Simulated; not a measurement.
## Electron scattering at the Σ3 (111) boundary in fcc Au

Wanted: what the Σ3 (111) boundary in fcc Au costs an interconnect.

Main program and level: unnamed code; plane-wave DFT, LDA, PAW files; relaxation of a bicrystal slab with its lowest layers held; PAW set soft_1, in the first sound run; inputs show where later runs differ.

Most raw output is cut from this account.

**1. Starting point**

The cell holds 8 atoms: 8 Au. Cell: a = 2.884 Å, b = 2.884 Å, c = 27.482 Å, α = 90.0°, β = 90.0°, γ = 120.0°. It derives from Au. built on the (1 1 1) plane; 1 overlapping atoms removed and the grains opened by 0 Å. Vacuum lies along c.

**2. Relaxing the bicrystal**

The boundary is built by mirroring the lower grain in the boundary plane and removing any atoms that overlap. A thin bicrystal slab is relaxed first, with the lowest layers held and the upper grain free to shift and open.

Input file input.yaml:

```yaml
crystal:
  lattice:
    - [2.8837582304, 0.0, 0.0]
    - [-1.4418791152, 2.4974078859, 0.0]
    - [0.0, 0.0, 27.4820511471]
  atoms:
    - { symbol: Au, position: [0.0, 0.0, 0.1819369294] }
    - { symbol: Au, position: [0.3333333333, 0.6666666667, 0.2676138945] }
    - { symbol: Au, position: [0.6666666667, 0.3333333333, 0.3532908595] }
    - { symbol: Au, position: [0.0, 0.0, 0.4389678245] }
    - { symbol: Au, position: [0.6666666667, 0.3333333333, 0.5246447896] }
    - { symbol: Au, position: [0.3333333333, 0.6666666667, 0.6103217546] }
    - { symbol: Au, position: [0.0, 0.0, 0.6959987197] }
    - { symbol: Au, position: [0.6666666667, 0.3333333333, 0.7816756847] }
kpoints:
  mp_grid: { grid: [9, 9, 1] }
hamiltonian:
  xc: lda
  pseudopotentials: { kind: paw, paw: { folder: soft_1 }, xc_functional: pbe }
scf:
  occupations: { method: fermi_dirac, width: 0.1 }
relax:
  f_tol: 0.03
  max_steps: 80
  constraints: [{ sites: [0, 1] }]
```

The run is started by

```console
> dft run input.yaml --threads 4 --pin off --max-ram 15360MiB --backend cpu --events-out ev --progress --plain --runs-dir out
```

The job ended after 16 s (4 threads of Arm Neoverse V1, shared host; peak memory 0.65 GiB; 61 s of CPU time).

Step by step:

```csv
step,energy less that of the first step (eV),largest force component (eV/Å)
1,0.0000,0.1782
2,-0.0138,0.2179
3,-0.0222,0.0145
4,-0.0222,0.0143
```

The run keeps the 6 symmetry operations that it works with, so distortions that break them were not tested.

The atoms that moved most (Å):

```csv
atom,dx,dy,dz,length
Au8,0.000,0.000,-0.224,0.224
Au7,0.000,0.000,-0.181,0.181
Au6,0.000,0.000,-0.137,0.137
Au5,0.000,0.000,-0.093,0.093
Au4,0.000,0.000,-0.076,0.076
Au3,0.000,0.000,-0.042,0.042
```

Numbers from this step:

- free energy: -102930.1140 eV
- energy at zero smearing: -102930.0845 eV
- Fermi energy: 12.17 eV

The largest force component on a free atom ends at 0.014 eV/Å, under the tolerance of 0.03, after 4 steps.

**3. Transmission across the boundary**

Bulk layers of each grain are laid under and over the relaxed boundary, and a lead is named in the middle of each, away from the free faces. The mesh across the current, 26×26, is finer than the density's, because channels open and close sharply across the zone. Energies from -0.27 to 0.27 eV in steps of 0.036 eV cover the slope of the Fermi function at 300 K, so the program can form a conductance.

This step: plane-wave DFT, LDA, PAW files; ballistic transport by layer matching (Landauer), zero bias; boundary relaxed in a short slab, bulk layers laid on; PAW set soft_1.

System of this step: Σ3 (111) boundary in fcc Au. The cell holds 19 atoms: 19 Au. Cell: a = 2.884 Å, b = 2.884 Å, c = 50.246 Å, α = 90.0°, β = 90.0°, γ = 120.0°. It derives from Au. Regions: lower grain, 8 atoms (8 Au); boundary, 5 atoms (5 Au); upper grain, 6 atoms (6 Au). Vacuum lies along c.

Input file input.yaml:

```yaml
crystal:
  lattice:
    - [2.8837582304, 0.0, 0.0]
    - [-1.4418791152, 2.4974078859, 0.0]
    - [0.0, 0.0, 50.2457728664]
  atoms:
    - { symbol: Au, position: [-3.3333333333, -6.6666666667, 0.0796086869] }
    - { symbol: Au, position: [-3.0, -6.0, 0.1264699172] }
    - { symbol: Au, position: [-2.6666666667, -5.3333333333, 0.1733311476] }
    - { symbol: Au, position: [-2.3333333333, -4.6666666667, 0.2201923779] }
    - { symbol: Au, position: [-2.0, -4.0, 0.2670536082] }
    - { symbol: Au, position: [-1.6666666667, -3.3333333333, 0.3139148385] }
    - { symbol: Au, position: [-1.3333333333, -2.6666666667, 0.3607760689] }
    - { symbol: Au, position: [-1.0, -2.0, 0.4076372992] }
    - { symbol: Au, position: [0.3333333333, 0.6666666667, 0.4544985295] }
    - { symbol: Au, position: [0.6666666667, 0.3333333333, 0.5005211857] }
    - { symbol: Au, position: [0.0, 0.0, 0.5467156428] }
    - { symbol: Au, position: [0.6666666667, 0.3333333333, 0.593224677] }
    - { symbol: Au, position: [0.3333333333, 0.6666666667, 0.6392239311] }
    - { symbol: Au, position: [-1.0, -2.0, 0.6860851615] }
    - { symbol: Au, position: [-1.3333333333, -2.6666666667, 0.7329463918] }
    - { symbol: Au, position: [-1.6666666667, -3.3333333333, 0.7798076221] }
    - { symbol: Au, position: [-2.0, -4.0, 0.8266688524] }
    - { symbol: Au, position: [-2.3333333333, -4.6666666667, 0.8735300828] }
    - { symbol: Au, position: [-2.6666666667, -5.3333333333, 0.9203913131] }
kpoints:
  mp_grid: { grid: [10, 10, 1] }
hamiltonian:
  xc: lda
  pseudopotentials: { kind: paw, paw: { folder: soft_1 }, xc_functional: pbe }
scf:
  occupations: { method: fermi_dirac, width: 0.1 }
output:
  transmission:
    leads: [[5, 6], [14, 15]]
    kmesh: [26, 26]
    e_range: [-0.27, 0.27]
    de: 0.036
  write_potential: true
  write_density: true
  volumetric_format: npy
  elf: true
```

It took 1.7 min on 4 threads; peak memory 2.3 GiB; 6.7 min of CPU time.

This step gave:

| Item | Value |
| --- | --- |
| free energy | -244460.1721 eV |
| energy at zero smearing | -244460.0543 eV |
| Fermi energy | 17.45 eV |
| cell area | 7.202 Å² |
| step of the lead's potential | 3.7 meV |
| ballistic conductance of the lead | 8.46e14 S/m² |
| estimated errors of the lead's conductance | 0, 4.5, 0 % (band edges, k-mesh, distance from neutral) |
| lead conductance per cell | 0.7868 G₀ |
| step of the upper lead's potential | 22 meV |
| ballistic conductance of the upper lead | 8.46e14 S/m² |
| conductance of the junction | 8.17e14 S/m² |
| junction conductance per cell | 0.7594 G₀ |
| estimated errors of the junction's conductance | 0, 0, 5.3, 0.2, 0 % (energy step, band edges, k-mesh, leads' steps, distance from neutral) |
| area resistance that the stack adds (contact term taken off, spin by spin) | 0.04257 fΩ m² |

Per spin. Table of transmission, zone mean by energy, zero at the Fermi level:

```csv
energy (eV),"transmission, zone mean"
-0.270,0.749
-0.234,0.765
-0.198,0.765
-0.162,0.767
-0.126,0.767
-0.090,0.767
-0.054,0.759
-0.018,0.759
0.018,0.758
0.054,0.759
0.090,0.761
0.126,0.764
0.162,0.765
0.198,0.766
0.234,0.777
0.270,0.780
```

Per spin. The open channels, zone mean, lead = upper lead by energy, zero at the Fermi level:

```csv
energy (eV),"open channels, zone mean, lead = upper lead"
-0.270,0.777
-0.234,0.794
-0.198,0.794
-0.162,0.794
-0.126,0.794
-0.090,0.794
-0.054,0.786
-0.018,0.786
0.018,0.786
0.054,0.794
0.090,0.786
0.126,0.786
0.162,0.786
0.198,0.786
0.234,0.803
0.270,0.803
```

Transmission over k1 and k2. At -0.0180 eV from the Fermi level (the log's summary may quote the solved energy on the other side of it).

Values, 12 rows by 16 columns, each cell a mean:
```
0.66 0.91 1.00 1.00 1.00 1.00 1.00 1.00 0.71 0.64 0.03 0.00 0.00 0.00 0.00 0.19
0.97 1.00 1.00 1.00 1.00 1.00 1.00 1.00 1.00 0.99 0.77 0.14 0.00 0.00 0.00 0.00
1.00 1.00 1.00 1.00 1.00 1.00 1.00 1.00 1.00 1.00 1.00 0.90 0.35 0.00 0.00 0.00
1.00 1.00 1.00 1.00 1.00 1.00 1.00 1.00 1.00 1.00 1.00 1.00 0.98 0.55 0.05 0.00
0.90 1.00 1.00 1.00 1.00 1.00 0.91 0.61 0.76 1.00 1.00 1.00 1.00 1.00 0.71 0.27
0.63 0.91 1.00 1.00 1.00 1.00 0.77 0.00 0.03 0.50 1.00 1.00 1.00 1.00 0.99 0.64
0.66 0.77 1.00 1.00 1.00 1.00 1.00 0.71 0.08 0.22 1.00 1.00 1.00 1.00 1.00 1.00
0.59 0.05 0.61 0.99 1.00 1.00 1.00 1.00 1.00 1.00 1.00 1.00 1.00 1.00 1.00 1.00
0.62 0.00 0.00 0.43 0.93 1.00 1.00 1.00 1.00 1.00 1.00 1.00 1.00 1.00 1.00 1.00
0.61 0.00 0.00 0.00 0.20 0.83 1.00 1.00 1.00 1.00 1.00 1.00 1.00 1.00 1.00 1.00
0.51 0.00 0.00 0.00 0.00 0.07 0.58 0.95 1.00 1.00 1.00 1.00 1.00 1.00 1.00 1.00
0.62 0.41 0.44 0.46 0.46 0.46 0.48 0.67 0.60 0.87 0.97 1.00 1.00 1.00 0.94 0.62
```
Columns: k1 (b1) from -0.5 to 0.462; rows upwards: k2 (b2) from -0.5 to 0.462.

Open channels over k1 and k2. At -0.0180 eV from the Fermi level (the log's summary may quote the solved energy on the other side of it).

Values, 12 rows by 16 columns, each cell a mean:
```
1.00 1.00 1.00 1.00 1.00 1.00 1.00 1.00 1.00 0.86 0.04 0.00 0.00 0.00 0.00 0.28
1.00 1.00 1.00 1.00 1.00 1.00 1.00 1.00 1.00 1.00 0.79 0.14 0.00 0.00 0.00 0.00
1.00 1.00 1.00 1.00 1.00 1.00 1.00 1.00 1.00 1.00 1.00 0.91 0.36 0.00 0.00 0.00
1.00 1.00 1.00 1.00 1.00 1.00 1.00 1.00 1.00 1.00 1.00 1.00 0.98 0.56 0.05 0.00
1.00 1.00 1.00 1.00 1.00 1.00 0.91 0.62 0.76 1.00 1.00 1.00 1.00 1.00 0.76 0.38
1.00 1.00 1.00 1.00 1.00 1.00 0.77 0.00 0.03 0.50 1.00 1.00 1.00 1.00 1.00 1.00
0.97 0.93 1.00 1.00 1.00 1.00 1.00 0.72 0.08 0.22 1.00 1.00 1.00 1.00 1.00 1.00
0.62 0.06 0.63 0.99 1.00 1.00 1.00 1.00 1.00 1.00 1.00 1.00 1.00 1.00 1.00 1.00
0.62 0.00 0.00 0.43 0.93 1.00 1.00 1.00 1.00 1.00 1.00 1.00 1.00 1.00 1.00 1.00
0.62 0.00 0.00 0.00 0.20 0.83 1.00 1.00 1.00 1.00 1.00 1.00 1.00 1.00 1.00 1.00
0.62 0.00 0.00 0.00 0.00 0.07 0.63 1.00 1.00 1.00 1.00 1.00 1.00 1.00 1.00 1.00
0.97 0.57 0.46 0.46 0.46 0.46 0.59 1.00 1.00 1.00 1.00 1.00 1.00 1.00 1.00 1.00
```
Columns: k1 (b1) from -0.5 to 0.462; rows upwards: k2 (b2) from -0.5 to 0.462.

ELF in the ca plane at fractional y = 0.333, with atoms of Au within 0.2 Å of it. It is the smooth field of the valence electrons, not physical close to the nuclei.

Ten even steps from '0' (0.00) to '9' (0.79), each cell a mean:
```
33322356543223322223332235665322333221000000
22223568753222221112222246876422222211000000
22223579864222211112222246996422222211000000
22223467753222221122222246776422222211000000
33322355542233332223332234554322333321000000
45432233322234442234543223332223444322100000
55432222222245543234553222222223554332100000
44432233332234432234443223333223444321100000
```
Columns run along c (16.0 Å, from fractional 0.68 to 1.00 of the cell), rows up along a (2.9 Å). Atoms in or near the plane, at fractional coordinates: Au at (0.73, 0.67), Au at (0.87, 0.67).

Valence density in the ca plane at fractional y = 0.333, with atoms of Au within 0.2 Å of it. It is the smooth field of the valence electrons, not physical close to the nuclei.

Values in units of 1e0 e/Å³, 5 rows by 16 columns, each cell a mean:
```
0.4 0.3 4.2 2.1 0.3 0.3 0.2 0.4 0.4 4.2 2.0 0.3 0.3 0.1 0.0 0.0
0.2 0.5 9.7 4.7 0.2 0.2 0.1 0.2 0.5 9.7 4.7 0.2 0.2 0.0 0.0 0.0
0.4 0.3 4.2 2.1 0.3 0.3 0.2 0.4 0.4 4.2 2.1 0.3 0.3 0.1 0.0 0.0
1.1 0.3 0.4 0.3 0.6 0.9 0.4 1.1 0.3 0.4 0.3 0.6 0.9 0.1 0.0 0.0
1.1 0.3 0.4 0.3 0.6 0.9 0.4 1.1 0.3 0.4 0.3 0.6 0.9 0.1 0.0 0.0
```
Columns run along c (16.0 Å, from fractional 0.68 to 1.00 of the cell), rows up along a (2.9 Å). Atoms in or near the plane, at fractional coordinates: Au at (0.73, 0.67), Au at (0.87, 0.67).

Electrostatic potential energy in the ca plane at fractional y = 0.333, with atoms of Au within 0.2 Å of it. With pseudopotentials it is smooth inside the atoms' cores, unlike the true potential.

Values in eV, 5 rows by 16 columns, each cell a mean:
```
 15  16 -17  -3  17  16  19  16  16 -17  -3  17  17  22  23  23
 19  14 -28 -14  19  20  21  20  13 -28 -14  19  20  22  23  23
 15  16 -17  -3  17  16  19  16  16 -17  -3  17  17  22  23  23
  0  17  14  17  10   4  15   0  17  14  17  10   4  21  23  23
  0  17  14  17  10   4  15   0  17  14  17  10   4  21  23  23
```
Columns run along c (16.0 Å, from fractional 0.68 to 1.00 of the cell; values clipped at the 3rd and 97th percentile), rows up along a (2.9 Å). Atoms in or near the plane, at fractional coordinates: Au at (0.73, 0.67), Au at (0.87, 0.67).

The larger of the two leads' potential steps is 22 meV from period to period, small in itself. The program estimates the junction's conductance to 5.3 % from the k-mesh, 0 % from the leads' distance from neutral and 0.2 % from their steps.

By hand: 1/G − 1/G_lead = 1/0.8170 − 1/0.8464 = 0.0426 fΩ m² with G in 10¹⁵ S/m².

**4. Specific resistance**

This step: plane-wave DFT, LDA, PAW files; ballistic transport by layer matching (Landauer), zero bias; specific resistance of the boundary; PAW set soft_1.

Numbers from this step:

```
area resistance                      : 0.04333 fΩ m²
T over the leads' mean channel count : 0.9645
```

Averaged over the energies near the Fermi level, 96.5 % of the channels pass, which makes 0.0433 fΩ m².

By hand, with T and the leads' channels N averaged over the energies near the Fermi level: RA = A (h/2e²)(1/T − ½[1/N₁ + 1/N₂]) = 7.202×10⁻²⁰ m² × 12 906 Ω × (1/0.7605 − ½[1/0.7885 + 1/0.7885]) = 0.0433 fΩ m².

**5. Single-crystal slab for reference**

The free faces cost energy too. A single-crystal slab with the same faces and held layers is relaxed, so that they cancel.

This step: plane-wave DFT, LDA, PAW files; relaxation of a single-crystal slab with its lowest layers held; PAW set soft_1.

System of this step: Au slab, plane (1, 1, 1). The cell holds 8 atoms: 8 Au. Cell: a = 2.884 Å, b = 2.884 Å, c = 27.482 Å, α = 90.0°, β = 90.0°, γ = 120.0°. It derives from Au. Vacuum lies along c.

Input file input.yaml:

```yaml
crystal:
  lattice:
    - [2.8837582304, 0.0, 0.0]
    - [-1.4418791152, 2.4974078859, 0.0]
    - [0.0, 0.0, 27.4820511471]
  atoms:
    - { symbol: Au, position: [0.6666666667, 0.3333333333, 0.1819369294] }
    - { symbol: Au, position: [0.0, 0.0, 0.2676138945] }
    - { symbol: Au, position: [0.3333333333, 0.6666666667, 0.3532908595] }
    - { symbol: Au, position: [0.6666666667, 0.3333333333, 0.4389678245] }
    - { symbol: Au, position: [0.0, 0.0, 0.5246447896] }
    - { symbol: Au, position: [0.3333333333, 0.6666666667, 0.6103217546] }
    - { symbol: Au, position: [0.6666666667, 0.3333333333, 0.6959987197] }
    - { symbol: Au, position: [0.0, 0.0, 0.7816756847] }
kpoints:
  mp_grid: { grid: [9, 9, 1] }
hamiltonian:
  xc: lda
  pseudopotentials: { kind: paw, paw: { folder: soft_1 }, xc_functional: pbe }
scf:
  occupations: { method: fermi_dirac, width: 0.1 }
relax:
  f_tol: 0.03
  max_steps: 80
  constraints: [{ sites: [0, 1] }]
```

The job ended after 16 s (4 threads; peak memory 0.66 GiB; 61 s of CPU time).

Relaxation path:

```csv
step,energy less that of the first step (eV),largest force component (eV/Å)
1,0.0000,0.1802
2,-0.0171,0.1624
3,-0.0248,0.0113
4,-0.0248,0.0113
```

The atoms that moved most (Å):

```csv
atom,dx,dy,dz,length
Au8,0.000,0.000,-0.241,0.241
Au7,0.000,0.000,-0.198,0.198
Au6,0.000,0.000,-0.154,0.154
Au5,0.000,0.000,-0.112,0.112
Au4,0.000,0.000,-0.085,0.085
Au3,0.000,0.000,-0.043,0.043
```

The relaxed structure:

```cif
data_structure
_symmetry_space_group_name_H-M 'P 1'
_symmetry_Int_Tables_number 1
_cell_length_a 2.8838
_cell_length_b 2.8838
_cell_length_c 27.4821
_cell_angle_alpha 90.000
_cell_angle_beta 90.000
_cell_angle_gamma 120.000
_cell_volume 197.92
loop_
_atom_site_label
_atom_site_type_symbol
_atom_site_fract_x
_atom_site_fract_y
_atom_site_fract_z
_atom_site_occupancy
Au1 Au 0.66667 0.33333 0.18194 1
Au2 Au 0.00000 0.00000 0.26761 1
Au3 Au 0.33333 0.66667 0.35174 1
Au4 Au 0.66667 0.33333 0.43587 1
Au5 Au 0.00000 0.00000 0.52059 1
Au6 Au 0.33333 0.66667 0.60473 1
Au7 Au 0.66667 0.33333 0.68881 1
Au8 Au 0.00000 0.00000 0.77291 1
```

This step gave:

| Property | Result |
| --- | --- |
| free energy | -102930.1190 eV |
| energy at zero smearing | -102930.0892 eV |
| Fermi energy | 12.18 eV |

The largest force component on a free atom ends at 0.011 eV/Å, under the tolerance of 0.03, after 4 steps.

**6. Bulk reference**

The perfect crystal gives the energy per atom, for the atoms by which bicrystal and slab differ.

This step: plane-wave DFT, LDA, PAW files; bulk reference; PAW set soft_1.

System of this step: Au. Symmetry: Fm-3m, No. 225, cubic system. The conventional cell has a = 4.078 Å, b = 4.078 Å, c = 4.078 Å, α = 90.00°, β = 90.00°, γ = 90.00°. Nearest to Au lie 12 Au at 2.88 Å.

input.yaml, the sections that differ from step 5:

```yaml
crystal:
  lattice:
    - [0.0, 2.039125, 2.039125]
    - [2.039125, 0.0, 2.039125]
    - [2.039125, 2.039125, 0.0]
  atoms:
    - { symbol: Au, position: [0.0, 0.0, 0.0] }
kpoints:
  mp_grid: { grid: [18, 18, 18] }
# hamiltonian, scf: as in step 5
# relax: removed
```

It took 0.74 s on 4 threads; peak memory 0.29 GiB.

Numbers from this step:

```yaml
free_energy: -12866.3876 eV
energy_at_zero_smearing: -12866.3831 eV
fermi_energy: 20.30 eV
```

**7. Boundary energy**

This step: plane-wave DFT, LDA, PAW files; bicrystal less single-crystal slab less bulk atoms, a boundary area; PAW set soft_1.

Numbers from this step:

```
excess energy of the cell : 0.004749 eV
boundary energy           : 0.01057 J/m²
```

The boundary costs 0.011 J/m², under the few hundredths of a J/m² that differences of such thin slabs resolve.

By hand: 0.00475 eV / 7.202 Å² × 16.02 = 0.0106 J/m².

**8. Results**

| Item | Value |
| --- | --- |
| specific resistance of the boundary | 0.0433 fΩ m² |
| share of channels that pass | 0.965 |
| boundary energy | 0.0106 J/m² |

**Reading.** The boundary has a specific resistance of 0.043 fΩ m² and an energy of 0.011 J/m². The boundary reflects 3.5 % of the channels; 0.043 fΩ m² is 0.43×10⁻¹² Ω·cm². That equals the resistance of 1.9 nm of bulk Au at 300 K (measured 2.271 µΩ cm, CRC Handbook of Chemistry and Physics, 84th ed., 2003, Electrical Resistivity of Pure Metals). Spin-orbit coupling is left out, which matters for Au.

[Logs are printed without paths, hosts, clocks, repeated set-up lines and the standing remarks that a program may print on its own settings, such as how far it seeks lower states.]

[Hosts, paths, dates, database ids (printed as entryN), source tags and the programs' standing remarks are cut or masked in the printed files.]
